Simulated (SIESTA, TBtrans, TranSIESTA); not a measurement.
# Green-function transport: 11 atomic layers of GaAs(001), As-terminated, between Ag(100) leads (relaxed at zero bias, lead layers held), part 5 of 5

Aim: how much does the transmission of 11 atomic layers of GaAs(001), As-terminated, between Ag(100) leads (relaxed at zero bias, lead layers held) hang on the level of theory, and what does each level cost? The current runs along the third cell vector; the first and last atoms are layers of the leads.

SIESTA 5.4.2, TranSIESTA 5.4.2 and TBtrans 5.4.2; PBE, numerical atomic orbitals (DZP), PseudoDojo norm-conserving files converted to PSML; other levels are named step by step (the session's first sound run).

So far. Step 12 (The junction at zero bias): Counted from each run's Fermi level, the end layer's on-site energies lie 0.012 eV from those of the bulk electrode, a small step on average. Step 13 (Transmission at zero bias): The conductance is 0.0371 G0, 20 % under that of the case PBE, DZP. Per area that is a resistance of 0.0599 Ω µm².

### Step 14. The ladder of levels (continued)

Times from shared hosts. Ladder, by row:

```
                                 level  program  T at E_F, sum over listed spins  conductance (G0)  r.m.s. of T(E) from the first row  core-minutes, all zero-bias steps
                              PBE, DZP  TBtrans                          0.05976            0.0465                                  0                              55.91
                         periodic cell  TBtrans                          0.05033           0.04342                           0.007452                              46.87
              basis SZP, periodic cell  TBtrans                          0.05657            0.0419                           0.007304                              18.06
         functional LDA, periodic cell  TBtrans                          0.05101           0.05228                            0.01603                              42.57
periodic cell, transverse k mesh 24×24  TBtrans                          0.03805           0.03711                            0.01299                              87.74
```

1e-10 stands for smaller values and for energies where a level's lead has no channel. The transmission by energy, zero at the Fermi level:

```
energy (eV)  PBE, DZP  periodic cell  basis SZP, periodic cell  functional LDA, periodic cell  periodic cell, transverse k mesh …
     -0.600    0.0507         0.0520                    0.0449                         0.0704                              0.0706
     -0.560    0.0475         0.0483                    0.0437                         0.0608                              0.0621
     -0.520    0.0443         0.0452                    0.0411                         0.0559                              0.0567
     -0.440    0.0738         0.0660                    0.0768                         0.0505                              0.0655
     -0.400    0.0713         0.0730                    0.0637                         0.0787                              0.0685
     -0.360    0.0545         0.0572                    0.0459                         0.0820                              0.0608
     -0.320    0.0438         0.0453                    0.0384                         0.0663                              0.0625
     -0.280    0.0387         0.0397                    0.0346                         0.0538                              0.0611
     -0.200    0.0351         0.0357                    0.0316                         0.0449                              0.0561
     -0.160    0.0357         0.0357                    0.0315                         0.0441                              0.0428
     -0.120    0.0386         0.0384                    0.0339                         0.0445                              0.0434
     -0.080    0.0398         0.0401                    0.0349                         0.0470                              0.0423
     -0.040    0.0405         0.0407                    0.0359                         0.0493                              0.0410
      0.000    0.0598         0.0503                    0.0566                         0.0510                              0.0381
      0.040    0.0382         0.0394                    0.0328                         0.0603                              0.0305
      0.080    0.0372         0.0375                    0.0325                         0.0516                              0.0332
      0.120    0.0755         0.0456                      0.06                         0.0502                              0.0411
      0.160    0.0413         0.0418                    0.0357                         0.0555                              0.0387
      0.200    0.0415         0.0414                    0.0358                         0.0576                              0.0411
      0.240    0.0696         0.0464                    0.0594                         0.0580                              0.0427
      0.280    0.0458         0.0458                    0.0392                         0.0619                              0.0431
      0.320    0.0560         0.0473                    0.0629                         0.0652                              0.0481
      0.360    0.0611         0.0547                    0.0472                         0.0674                              0.0554
      0.400    0.0557         0.0553                    0.0474                         0.0746                              0.0520
      0.440    0.0592         0.0585                    0.0505                         0.0782                              0.0555
      0.520    0.0679         0.0670                    0.0582                         0.0875                              0.0618
      0.560    0.0729         0.0719                    0.0627                         0.0927                              0.0670
      0.600    0.0782         0.0772                    0.0676                         0.0981                              0.0734
```

### Step 15. Outcome

| Quantity | Value |
| --- | --- |
| conductance, PBE, DZP | 0.0465 G₀ |
| conductance, periodic cell | 0.0434 G₀ |
| conductance, basis SZP, periodic cell | 0.0419 G₀ |
| conductance, functional LDA, periodic cell | 0.0523 G₀ |
| conductance, periodic cell, transverse k mesh 24×24 | 0.0371 G₀ |
| largest force component left on a free atom in the relaxation shown, at its settings | 0.0747 eV/Å |

**Reading.** The conductance is 0.0465 G0 by PBE, DZP and spans 0.0371 (periodic cell, transverse k mesh 24×24) to 0.0523 G0 (functional LDA, periodic cell) over the 5 levels of the ladder counted here; side tests aren't counted. So the choice matters moderately. In the case PBE, DZP the junction passes 2.5 % of what the lead's channels allow. Among rungs that give a conductance the cost spans 18 to 88 core-minutes on shared hosts, where costs within about 30 % count as alike and the number of cycles enters too; among the ladder's rungs the cheapest within 10 % of the conductance by PBE, DZP is basis SZP, periodic cell, a match at the Fermi level that need not hold over the whole curve. In the case basis SZP, periodic cell T(E) doesn't run one way near the Fermi level; it lies from 0.033 to 0.057 within 0.08 eV. T(E) is not on one transverse mesh throughout (12×12 and 24×24), so differences between cases hold the meshes' errors too. TranSIESTA warns that the electrodes have fewer than the 20 k-points along the current that it recommends. The first level has open boundaries; rungs on a periodic cell are best compared with each other, since against an open run the change of boundary enters too. The barrier is strained to the lead's lattice, with one termination and registry; semilocal functionals give it too small a gap. Of the session's 17 records, 4 are not shown: repeated electrode runs and relaxations, cycles of the same form as earlier ones, some side tests of settings, or summaries that rest on unsound runs.

Wall times in the study that this comes from, which may hold more runs than are used here, all on 4 MPI ranks of Arm Neoverse V2, shared host:

| program | run | level | formula | atoms | k-mesh | basis | transverse mesh | runs | wall time |
| --- | --- | --- | --- | --- | --- | --- | --- | --- | --- |
| SIESTA | relaxation | PBE | Ga5Ag26As6 | 37 | 4×4×1 | DZP | – | 1 | 6.1 min |
| SIESTA | SCF | PBE | Ag | 8 | 6×6×2 | DZP | 12×12 | 1 | 22 s |
| TranSIESTA | SCF | PBE | Ga5Ag26As6 | 37 | 6×6×2 | DZP | 12×12 | 1 | 10 min |
| TBtrans | transmission | PBE | Ga5Ag26As6 | 37 | 6×6×2 | DZP | 12×12 | 2 | 3.4 min each |
| SIESTA | SCF | PBE | Ga5Ag26As6 | 37 | 6×6×2 | DZP | 12×12 | 1 | 7.9 min |
| SIESTA | SCF | PBE | Ga5Ag26As6 | 37 | 6×6×2 | SZP | 12×12 | 1 | 3.2 min |
| TBtrans | transmission | PBE | Ga5Ag26As6 | 37 | 6×6×2 | SZP | 12×12 | 1 | 71 s |
| SIESTA | SCF | LDA | Ga5Ag26As6 | 37 | 6×6×2 | DZP | 12×12 | 1 | 6.7 min |
| TBtrans | transmission | LDA | Ga5Ag26As6 | 37 | 6×6×2 | DZP | 12×12 | 1 | 3.6 min |
| SIESTA | SCF | PBE | Ga5Ag26As6 | 37 | 6×6×2 | DZP | 24×24 | 1 | 7.8 min |
| TBtrans | transmission | PBE | Ga5Ag26As6 | 37 | 6×6×2 | DZP | 24×24 | 1 | 14 min |

Each time is that of one step. Some steps read the files of earlier runs, which need not all be listed here.

[Logs are printed without paths, hosts, clocks, repeated set-up lines and the standing remarks that a program may print on its own settings, such as how far it seeks lower states.]

[Hosts, paths, dates, database ids (printed as entryN), source tags and the programs' standing remarks are cut or masked in the printed files.]

[The hand estimate by Mott's formula is printed only where it lies within 25 % of the full integral.]
